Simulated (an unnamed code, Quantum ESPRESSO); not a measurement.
# Work function of W(110), 5 layers, one monolayer of Br on hollow sites, part 2 of 6

Wanted: work functions and the surface dipole of W(110), 5 layers, one monolayer of Br on hollow sites at several levels, with their cost.

Quantum ESPRESSO 7.5; plane-wave DFT, PBE, GBRV ultrasoft pseudopotentials; geometry and cross-check by the unnamed code with PAW datasets.

So far. Step 2 (Geometry from the unnamed code): The relaxation lowers the energy by 72 meV an atom. Held were the atoms numbered 1, 2 and 3; the forces quoted are those on the free ones.

### 3. Ground state

The two faces differ, so the slab has a dipole. tefield with eamp = 0 and dipfield cancel the false field of the periodic images; the ramp (emaxpos, eopreg) must lie in the vacuum. pw.x drops all symmetry for this, which costs k-points.

Level of this step: plane-wave DFT, PBE, GBRV ultrasoft pseudopotentials (Quantum ESPRESSO 7.5).

File scf.in:

```
&control
  prefix = 'scf'
  outdir = './out'
  pseudo_dir = './pseudo'
  calculation = 'scf'
  tprnfor = .true.
  tefield = .true.
  dipfield = .true.
/
&system
  ibrav = 0
  nat = 6
  ntyp = 2
  ecutwfc = 40
  ecutrho = 200
  occupations = 'smearing'
  smearing = 'mv'
  degauss = 0.02
  edir = 3
  emaxpos = 0.97
  eopreg = 0.04
  eamp = 0.0
/
&electrons
  conv_thr = 1e-07
  mixing_beta = 0.4
  electron_maxstep = 120
  mixing_mode = 'local-TF'
/
ATOMIC_SPECIES
  W   183.8400  w_pbe_v1.2.uspp.F.UPF
  Br  79.9040  br_pbe_v1.4.uspp.F.UPF
CELL_PARAMETERS angstrom
  2.23445742850000 -1.58000000000000 0.00000000000000
  2.23445742850000 1.58000000000000 0.00000000000000
  0.00000000000000 0.00000000000000 27.93782971420000
ATOMIC_POSITIONS crystal
  W   0.000000000000 0.000000000000 0.297088216400
  W   0.500000000000 0.500000000000 0.377067851600
  W   0.000000000000 0.000000000000 0.457047486800
  W   0.499960624368 0.499960624368 0.538110831338
  W   -0.000006592212 -0.000006592212 0.617796913157
  Br  -0.000079499866 -0.000079499866 0.711431797149
K_POINTS automatic
  10 10 1 0 0 0
```

Command:

```sh
$ OMP_NUM_THREADS=1 mpirun -n 4 pw.x -nk 4 -in scf.in > scf.out
```

Output:

```text
Program PWSCF v.7.5 starts
[citation notice left out]

     Parallel version (MPI & OpenMP), running on       4 processor cores
     Number of MPI processes:                 4
     Threads/MPI process:                     1

     MPI processes distributed on     1 nodes
[...]
Current dimensions of program PWSCF are:
     Max number of different atomic species (ntypx) = 10
     Max number of k-points (npk) =  40000
     Max angular momentum in pseudopotentials (lmaxx) =  4
     Presently no symmetry can be used with electric field

     K-points division:     npool     =       4
     Subspace diagonalization in iterative solution of the eigenvalue problem:
     a serial algorithm will be used

     G-vector sticks info
     --------------------
     sticks:   dense  smooth     PW     G-vecs:    dense   smooth      PW
     Sum         399     321     99                63671    45477    8517

     Using Slab Decomposition

     bravais-lattice index     =            0
     lattice parameter (alat)  =       5.1715  a.u.
     unit-cell volume          =    1331.2157 (a.u.)^3
     number of atoms/cell      =            6
     number of atomic types    =            2
     number of electrons       =        77.00
     number of Kohn-Sham states=           47
     kinetic-energy cutoff     =      40.0000  Ry
     charge density cutoff     =     200.0000  Ry
     scf convergence threshold =      1.0E-07
     mixing beta               =       0.4000
     number of iterations used =            8  local-TF  mixing
     Exchange-correlation=  SLA  PW   PBX  PBC
                           (   1   4   3   4   0   0   0)

     celldm(1)=   5.171501  celldm(2)=   0.000000  celldm(3)=   0.000000
     celldm(4)=   0.000000  celldm(5)=   0.000000  celldm(6)=   0.000000

     crystal axes: (cart. coord. in units of alat)
               a(1) = (   0.816497  -0.577350   0.000000 )
               a(2) = (   0.816497   0.577350   0.000000 )
               a(3) = (   0.000000   0.000000  10.208806 )

     reciprocal axes: (cart. coord. in units 2 pi/alat)
               b(1) = (  0.612372 -0.866025  0.000000 )
               b(2) = (  0.612372  0.866025 -0.000000 )
               b(3) = ( -0.000000  0.000000  0.097955 )

     PseudoPot. # 1 for W  read from file:
     ./pseudo/w_pbe_v1.2.uspp.F.UPF
     Pseudo is Ultrasoft + core correction, Zval = 14.0
     Generated by new atomic code, or converted to UPF format
     Using radial grid of  923 points,  8 beta functions with:
                l(1) =   0
                l(2) =   0
                l(3) =   0
                l(4) =   1
                l(5) =   1
                l(6) =   2
                l(7) =   2
                l(8) =   3
     Q(r) pseudized with  6 coefficients,  rinner =    1.350   1.350   1.350
                                                       1.350   1.350   1.350
                                                       1.350

     PseudoPot. # 2 for Br read from file:
     ./pseudo/br_pbe_v1.4.uspp.F.UPF
     Pseudo is Ultrasoft + core correction, Zval =  7.0
     Generated by new atomic code, or converted to UPF format
     Using radial grid of  879 points,  6 beta functions with:
                l(1) =   0
                l(2) =   0
                l(3) =   1
                l(4) =   1
                l(5) =   2
                l(6) =   2
     Q(r) pseudized with  8 coefficients,  rinner =    1.100   1.100   1.100
                                                       1.100   1.100

     atomic species   valence    mass     pseudopotential
     W                14.00   183.84000     W ( 1.00)
     Br                7.00    79.90400     Br( 1.00)

     No symmetry found

   Cartesian axes

     site n.     atom                  positions (alat units)
         1        W      tau(   1) = (   0.0000000   0.0000000   3.0329160  )
         2        W      tau(   2) = (   0.8164966   0.0000000   3.8494126  )
         3        W      tau(   3) = (   0.0000000   0.0000000   4.6659091  )
         4        W      tau(   4) = (   0.8164323   0.0000000   5.4934691  )
         5        W      tau(   5) = (  -0.0000108   0.0000000   6.3069688  )
         6        Br     tau(   6) = (  -0.0001298  -0.0000000   7.2628692  )

     number of k points=    52  Marzari-Vanderbilt smearing, width (Ry)=  0.0200
                       cart. coord. in units 2pi/alat
        k(    1) = (   0.0000000   0.0000000   0.0000000), wk =   0.0200000
        k(    2) = (   0.0612372   0.0866025   0.0000000), wk =   0.0400000
        k(    3) = (   0.1224745   0.1732051   0.0000000), wk =   0.0400000
        k(    4) = (   0.1837117   0.2598076   0.0000000), wk =   0.0400000
        k(    5) = (   0.2449490   0.3464102   0.0000000), wk =   0.0400000
        k(    6) = (  -0.3061862  -0.4330127   0.0000000), wk =   0.0200000
        k(    7) = (   0.0612372  -0.0866025   0.0000000), wk =   0.0400000
        k(    8) = (   0.1224745   0.0000000   0.0000000), wk =   0.0400000
        k(    9) = (   0.1837117   0.0866025   0.0000000), wk =   0.0400000
        k(   10) = (   0.2449490   0.1732051   0.0000000), wk =   0.0400000
[...]
k(   52) = (  -0.6123724   0.0000000   0.0000000), wk =   0.0200000

     Dense  grid:    63671 G-vectors     FFT dimensions: (  24,  24, 240)

     Smooth grid:    45477 G-vectors     FFT dimensions: (  24,  24, 216)

     Initial potential from superposition of free atoms

     starting charge      76.4983, renormalised to      77.0000

     negative rho (up, down):  3.179E-01 0.000E+00

     Adding external electric field

     Computed dipole along edir(3) :
        Dipole               -0.6154 Ry au,         -1.5642 Debye
        Dipole field         -0.0058 Ry au,

        Potential amp.        0.5889 Ry
        Total length         50.6831 bohr

     Starting wfcs are   69 randomized atomic wfcs

     Self-consistent Calculation

     iteration #  1     ecut=    40.00 Ry     beta= 0.40
     Davidson diagonalization with overlap
     ethr =  1.00E-02,  avg # of iterations =  2.0

     negative rho (up, down):  3.267E-01 0.000E+00

     Adding external electric field

     Computed dipole along edir(3) :
        Dipole               -0.5399 Ry au,         -1.3723 Debye
        Dipole field         -0.0051 Ry au,

        Potential amp.        0.5166 Ry
[...]
Dipole                0.0688 Ry au,          0.1749 Debye
[...]
total energy              =    -842.33013068 Ry
     estimated scf accuracy    <       0.00060316 Ry

     iteration # 24     ecut=    40.00 Ry     beta= 0.40
[...]
negative rho (up, down):  3.300E-01 0.000E+00

[...]
Dipole                0.0691 Ry au,          0.1756 Debye
[...]
total energy              =    -842.33014136 Ry
     estimated scf accuracy    <       0.00065027 Ry

     iteration # 25     ecut=    40.00 Ry     beta= 0.40
[...]
negative rho (up, down):  3.302E-01 0.000E+00

[...]
Dipole                0.0684 Ry au,          0.1739 Debye
[...]
total energy              =    -842.33014603 Ry
     estimated scf accuracy    <       0.00000230 Ry

     iteration # 26     ecut=    40.00 Ry     beta= 0.40
[...]
negative rho (up, down):  3.303E-01 0.000E+00

[...]
Dipole                0.0682 Ry au,          0.1733 Debye
[...]
total energy              =    -842.33014610 Ry
     estimated scf accuracy    <       0.00000145 Ry

     iteration # 27     ecut=    40.00 Ry     beta= 0.40
[...]
negative rho (up, down):  3.303E-01 0.000E+00

[...]
Dipole                0.0681 Ry au,          0.1730 Debye
[...]
total energy              =    -842.33014598 Ry
     estimated scf accuracy    <       0.00000376 Ry

     iteration # 28     ecut=    40.00 Ry     beta= 0.40
[...]
negative rho (up, down):  3.303E-01 0.000E+00

[...]
Dipole                0.0686 Ry au,          0.1744 Debye
[...]
total energy              =    -842.33014594 Ry
     estimated scf accuracy    <       0.00002719 Ry

     iteration # 29     ecut=    40.00 Ry     beta= 0.40
[...]
negative rho (up, down):  3.303E-01 0.000E+00

[...]
Dipole                0.0686 Ry au,          0.1744 Debye
[...]
total energy              =    -842.33014611 Ry
     estimated scf accuracy    <       0.00000023 Ry

     iteration # 30     ecut=    40.00 Ry     beta= 0.40
[...]
negative rho (up, down):  3.303E-01 0.000E+00

[...]
Dipole                0.0690 Ry au,          0.1755 Debye
[...]
End of self-consistent calculation

          k = 0.0000 0.0000 0.0000 (  5641 PWs)   bands (ev):

   -66.4312 -66.3675 -66.3054 -66.1828 -66.1030 -31.1629 -30.9016 -30.5810
   -30.3655 -30.2436 -30.2174 -30.0775 -30.0511 -30.0402 -30.0234 -29.9751
   -29.8841 -29.8045 -29.7164 -29.6768 -10.3853  -1.4989  -0.5107   0.5985
     1.3759   1.6442   2.1552   4.3536   4.8412   5.5025   6.1251   6.1566
     6.3473   6.4244   6.5450   6.9751   7.0015   7.8708   8.1103   8.4046
     9.2374   9.4514   9.5914   9.6889   9.7810  10.0739  10.1413

          k = 0.0612 0.0866 0.0000 (  5671 PWs)   bands (ev):

   -66.4225 -66.3612 -66.2997 -66.1770 -66.0972 -31.1310 -30.8923 -30.6114
   -30.3939 -30.3115 -30.2303 -30.1067 -30.0895 -30.0713 -30.0551 -30.0159
   -29.9271 -29.8527 -29.7586 -29.7162 -10.2211  -1.1504  -0.1960   0.8722
     1.6773   1.9977   2.4175   4.4302   4.8908   5.5302   5.8487   5.9980
     6.1607   6.3250   6.5202   6.7124   7.0244   7.4970   7.6039   8.3746
     8.8146   9.2028   9.3347   9.4883   9.7642   9.8727  10.0683

          k = 0.1225 0.1732 0.0000 (  5677 PWs)   bands (ev):

   -66.3995 -66.3449 -66.2848 -66.1616 -66.0818 -31.0467 -30.8937 -30.7216
   -30.5232 -30.4842 -30.3002 -30.2420 -30.1941 -30.1544 -30.0961 -30.0739
   -30.0166 -29.9904 -29.8004 -29.7478  -9.7496  -0.2143   0.5914   1.4847
     2.3366   2.8362   3.0925   4.5714   4.7480   4.9349   5.3204   5.4558
     5.6133   5.8981   5.9986   6.1430   6.6388   7.1679   7.9341   8.4927
     8.7217   9.2068   9.2834   9.4927   9.6197   9.9085  10.2112

          k = 0.1837 0.2598 0.0000 (  5713 PWs)   bands (ev):

   -66.3695 -66.3261 -66.2663 -66.1425 -66.0627 -31.0108 -30.9979 -30.8410
   -30.7935 -30.6042 -30.4571 -30.4008 -30.3476 -30.2313 -30.1554 -30.1411
   -30.0572 -30.0087 -29.8160 -29.7595  -9.0508   0.9787   1.4145   1.9614
     2.3845   2.6972   3.3192   3.6101   4.6981   4.7745   5.0364   5.2577
     5.5259   5.7569   5.8440   6.0511   6.6145   7.0583   8.2610   9.1572
     9.3120   9.6661   9.7200   9.9385  10.0961  10.4296  10.4863

          k = 0.2449 0.3464 0.0000 (  5728 PWs)   bands (ev):

   -66.3430 -66.3130 -66.2514 -66.1271 -66.0473 -31.1778 -31.1413 -31.0224
   -30.8296 -30.7354 -30.5572 -30.4440 -30.3832 -30.3199 -30.2645 -30.1293
   -30.0595 -30.0091 -29.8233 -29.7656  -8.3296   0.6016   1.7408   1.8037
     2.2324   2.6496   3.2458   3.7431   4.4075   4.5079   4.8616   4.9127
     5.1680   5.8546   6.4338   6.8281   7.7576   8.0194   8.1265   9.4810
     9.7494   9.8681  10.1409  10.2450  10.4010  10.8071  10.9682

          k =-0.3062-0.4330 0.0000 (  5704 PWs)   bands (ev):

   -66.3315 -66.3094 -66.2456 -66.1212 -66.0414 -31.2504 -31.2091 -31.1090
   -30.8683 -30.8013 -30.4875 -30.4188 -30.4094 -30.3659 -30.3480 -30.1071
   -30.0747 -30.0051 -29.8256 -29.7672  -7.9917  -0.0996   1.7876   1.8057
     2.4909   2.6095   3.2051   3.8573   4.2882   4.4022   4.7178   4.7729
     4.9152   6.1585   6.6346   7.3800   8.0525   8.2886   8.9438   9.6620
     9.7790   9.7960  10.1214  10.2389  10.5348  11.0998  11.1186

[...]
the Fermi energy is     7.8591 ev

!    total energy              =    -842.33014611 Ry
     estimated scf accuracy    <          6.9E-09 Ry
     smearing contrib. (-TS)   =      -0.00094664 Ry
     internal energy E=F+TS    =    -842.32919946 Ry

     The total energy is F=E-TS. E is the sum of the following terms:
     one-electron contribution =   -7838.96178327 Ry
     hartree contribution      =    3927.95919418 Ry
     xc contribution           =    -232.30257157 Ry
     ewald contribution        =    3300.97591619 Ry
     electric field correction =       0.00004501 Ry

     convergence has been achieved in  30 iterations

     negative rho (up, down):  3.303E-01 0.000E+00

     Forces acting on atoms (cartesian axes, Ry/au):

     atom    1 type  1   force =    -0.00000043   -0.00000004    0.01290093
     atom    2 type  1   force =     0.00000111    0.00000006   -0.02522523
     atom    3 type  1   force =    -0.00002402   -0.00000003    0.01205893
     atom    4 type  1   force =     0.00004431    0.00000002   -0.00116055
     atom    5 type  1   force =    -0.00003010   -0.00000003    0.00027430
     atom    6 type  2   force =     0.00000913    0.00000002    0.00115162

     Total force =     0.030837     Total SCF correction =     0.000693

[...]
=------------------------------------------------------------------------------=
   JOB DONE.
=------------------------------------------------------------------------------=
[key lines of the parts left out:]
Dipole field          0.0007 Ry au,
```

Numbers from this step:

```
free energy             : -11460.4855 eV
Fermi energy            : 7.859 eV
dipole along the normal : 0.03654 e·Å
```

The run needed 30 iterations to bring the estimated error under 1e-07 Ry; the largest force on any atom, held or free, is 0.65 eV/Å.

### 4. Electrostatic potential

plot_num = 11 writes the bare and Hartree potential. It leaves out exchange and correlation, which fade slowly, so it flattens close to the surface.

File pot.in:

```
&inputpp
  prefix = 'scf'
  outdir = './out'
  filplot = 'pot.dat'
  plot_num = 11
/
```

Command:

```sh
$ OMP_NUM_THREADS=1 mpirun -n 4 pp.x -in pot.in > pot.out
```

Output:

```text
[banner, memory and clock lines left out]
Program POST-PROC v.7.5 starts

          URL

     ./out/scf.save/

     IMPORTANT: XC functional enforced from input :
     Exchange-correlation= PBE
                           (   1   4   3   4   0   0   0)
     Any further DFT definition will be discarded
     Please, verify this is what you really want

     negative rho (up, down):  3.303E-01 0.000E+00

     Adding external electric field

     Computed dipole along edir(3) :
        Dipole                0.0690 Ry au,          0.1755 Debye
        Dipole field          0.0007 Ry au,

        Potential amp.       -0.0661 Ry
        Total length         50.6831 bohr

     Calling punch_plot, plot_num =  11

     Adding external electric field

     Computed dipole along edir(3) :
        Dipole                0.0690 Ry au,          0.1755 Debye
        Dipole field          0.0007 Ry au,

        Potential amp.       -0.0661 Ry
        Total length         50.6831 bohr

     Writing data to file  pot.dat
     Message from routine chdens:
     namelist plot not found or invalid, exiting
```

Read from the output:

- work function of the upper face: 4.005 eV
- slope of the potential above: 9.70e-5 eV/Å
- upper vacuum line continued to the top atoms, over the Fermi level: 4.005 eV
- work function of the lower face: 4.941 eV
- slope of the potential below: -4.20e-4 eV/Å
- lower vacuum line continued to the bottom atoms, over the Fermi level: 4.939 eV

The potential energy, planar mean oscillates, so the rows of the table below give means over windows of 1 Å about each position, cut where the curve ends. Its maxima inside the range that stand out by 2 % of the span (Å: eV): 9.4: -2.80, 11.6: -2.99, 13.9: -2.73, 16.2: -2.91, 18.6: 0.988, 19.9: 9.35. Its minima: 8.3: -15.3, 10.6: -15.8, 12.8: -15.8, 15.0: -15.8, 17.2: -15.2, 19.3: -6.01, 20.5: -5.45.

Electrostatic potential energy of an electron, with the sawtooth; zero at the Fermi level. The potential energy, planar mean by z; means over each step:

| z (Å) | potential energy, planar mean (eV) |
| --- | --- |
| 0 | 4.87 |
| 1 | 4.94 |
| 2 | 4.94 |
| 3 | 4.94 |
| 4 | 4.94 |
| 5 | 4.91 |
| 6 | 4.58 |
| 7 | 0.958 |
| 8 | -12.2 |
| 9 | -7.82 |
| 10 | -10.1 |
| 11 | -11.0 |
| 12 | -7.36 |
| 13 | -13.3 |
| 14 | -5.16 |
| 15 | -14.1 |
| 16 | -5.66 |
| 17 | -12.6 |
| 18 | -6.54 |
| 19 | -1.63 |
| 20 | 2.58 |
| 21 | 1.02 |
| 22 | 3.89 |
| 23 | 4.00 |
| 24 | 4.00 |
| 25 | 4.01 |
| 26 | 4.01 |
| 27 | 4.07 |

Electrostatic potential energy in the ca plane at fractional y = 0.000, with atoms of W and Br within 0.2 Å of it. With pseudopotentials it is smooth inside the atoms' cores, unlike the true potential.

Values in eV, 5 rows by 16 columns, each cell a mean:
```
 -1 -18 -35  -8  -1  -3 -32 -26  -9  -4  -9   4   4   4   4   4
 -2  -6 -16  -2  -3  -1 -13 -10  -1 -12   0   4   4   4   4   4
 -3  -1  -6   0  -4  -1  -4  -3   1  -2   2   4   4   4   4   4
 -2 -11 -25  -5  -2  -2 -21 -16  -5 -16  -3   4   4   4   4   4
 -1 -21 -37 -10   0  -4 -34 -29 -11   3  -9   4   4   4   4   4
```
Columns run along c (16.0 Å, from fractional 0.38 to 0.95 of the cell; values clipped at the 3rd and 97th percentile), rows up along a (2.7 Å). Atoms in or near the plane, at fractional coordinates: W at (0.46, 0.00), W at (0.62, 0.00), Br at (0.71, 0.00).

The vacuum is flat to 0.4 meV/Å, so its level is well defined. Inside the slab the curve depends on the local part of the pseudopotentials; only the vacuum level has a meaning of its own.

### 5. Macroscopic average

A running mean over one period damps the atomic wiggles and leaves the mean of this pseudopotential's potential.

File avg.in:

```
1
pot.dat
1.0
500
3
4.2225125771
```

Command:

```sh
$ OMP_NUM_THREADS=1 average.x < avg.in > avg.out
```

Output:

```text
[banner, memory and clock lines left out]
Program AVERAGE v.7.5 starts

          URL

     Reading header from file  pot.dat
     Reading data from file  pot.dat
     Output written to file avg.dat

[...]
```

This step gave:

```
average.x's running mean inside the slab, on the run's own zero                  : -1.958 eV
mean potential by an exact Fourier window inside the slab, on the run's own zero : -1.958 eV
```

The potential energy (planar mean) oscillates, so the rows of the table below give means over windows of 1 Å about each position, cut where the curve ends. Its maxima inside the range that stand out by 2 % of the span (Å: eV): 9.4: -2.82, 11.7: -3.01, 13.9: -2.66, 16.1: -2.88, 18.7: 1.03, 19.9: 9.42. Its minima: 8.3: -15.3, 10.6: -15.9, 12.8: -15.8, 15.0: -15.8, 17.3: -15.2, 19.3: -5.98, 20.5: -5.73.

Electrostatic potential energy of an electron, with the sawtooth; zero at the Fermi level; window 2.2345 Å. Table of potential energy by z; means over each step:

| z (Å) | planar mean (eV) | running mean (eV) |
| --- | --- | --- |
| 0 | 4.87 | 4.70 |
| 1 | 4.94 | 4.90 |
| 2 | 4.94 | 4.94 |
| 3 | 4.94 | 4.94 |
| 4 | 4.94 | 4.93 |
| 5 | 4.91 | 4.86 |
| 6 | 4.58 | 4.00 |
| 7 | 0.994 | -1.26 |
| 8 | -12.2 | -8.26 |
| 9 | -7.81 | -9.46 |
| 10 | -10.1 | -9.75 |
| 11 | -11.0 | -9.86 |
| 12 | -7.33 | -9.75 |
| 13 | -13.3 | -9.80 |
| 14 | -5.14 | -9.44 |
| 15 | -14.1 | -9.80 |
| 16 | -5.63 | -9.55 |
| 17 | -12.6 | -9.43 |
| 18 | -6.53 | -6.89 |
| 19 | -1.71 | -0.835 |
| 20 | 2.66 | 0.444 |
| 21 | 1.02 | 1.82 |
| 22 | 3.89 | 3.45 |
| 23 | 4.00 | 3.98 |
| 24 | 4.00 | 4.00 |
| 25 | 4.01 | 4.01 |
| 26 | 4.01 | 4.01 |
| 27 | 4.07 | 4.21 |

Where the running mean is not flat inside, average.x's window, rounded to the grid, doesn't match the spacings there.

(Part 2 of 6 ends here.)

[Logs are printed without paths, hosts, clocks, repeated set-up lines and the standing remarks that a program may print on its own settings, such as how far it seeks lower states.]

[Hosts, paths, dates, database ids (printed as entryN), source tags and the programs' standing remarks are cut or masked in the printed files.]

[Maps of the electrostatic potential energy from the unnamed code leave out the sawtooth potential of an applied field or a dipole correction, so their vacuum need not be flat; planar profiles and work functions include it.]
